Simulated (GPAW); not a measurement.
# Calculated records

```
! title: C/Cu(111): work function by functional and basis
! method: GPAW, PAW setups; slab in vacuum (and 2 further levels or steps)
! program: GPAW 26.7.0
! settings of one run: mode pw, cutoff 500 eV, PBE, k mesh (14, 14), fermi-dirac smearing, smearing width 0.1 eV, nbands 160, dipole on, probe 4.8 Å
! cost: 9 runs, 27 min in all on 1 thread of Arm Neoverse V2, shared host (the runs of this entry)
! notes: The in-plane lattice was kept as typed, which isn’t the functional’s own and leaves some strain; spin-orbit coupling and temperature are left out.
! work function, upper and lower face: 6.954 and 4.800 eV
! dipole along the normal: -0.0666 e Å
CELL_PARAMETERS angstrom
2.55266 0.00000 0.00000
1.27633 2.21066 0.00000
0.00000 0.00000 21.72049
ATOMIC_POSITIONS crystal
Cu 0.00000 0.00000 0.32228
Cu 0.33333 0.33333 0.41823
Cu 0.66667 0.66667 0.51570
Cu 0.00000 0.00000 0.61492
C 0.33333 0.33333 0.68081
```

[Logs are printed without paths, hosts, clocks, repeated set-up lines and the standing remarks that a program may print on its own settings, such as how far it seeks lower states.]

[Hosts, paths, dates, database ids (printed as entryN), source tags and the programs' standing remarks are cut or masked in the printed files.]
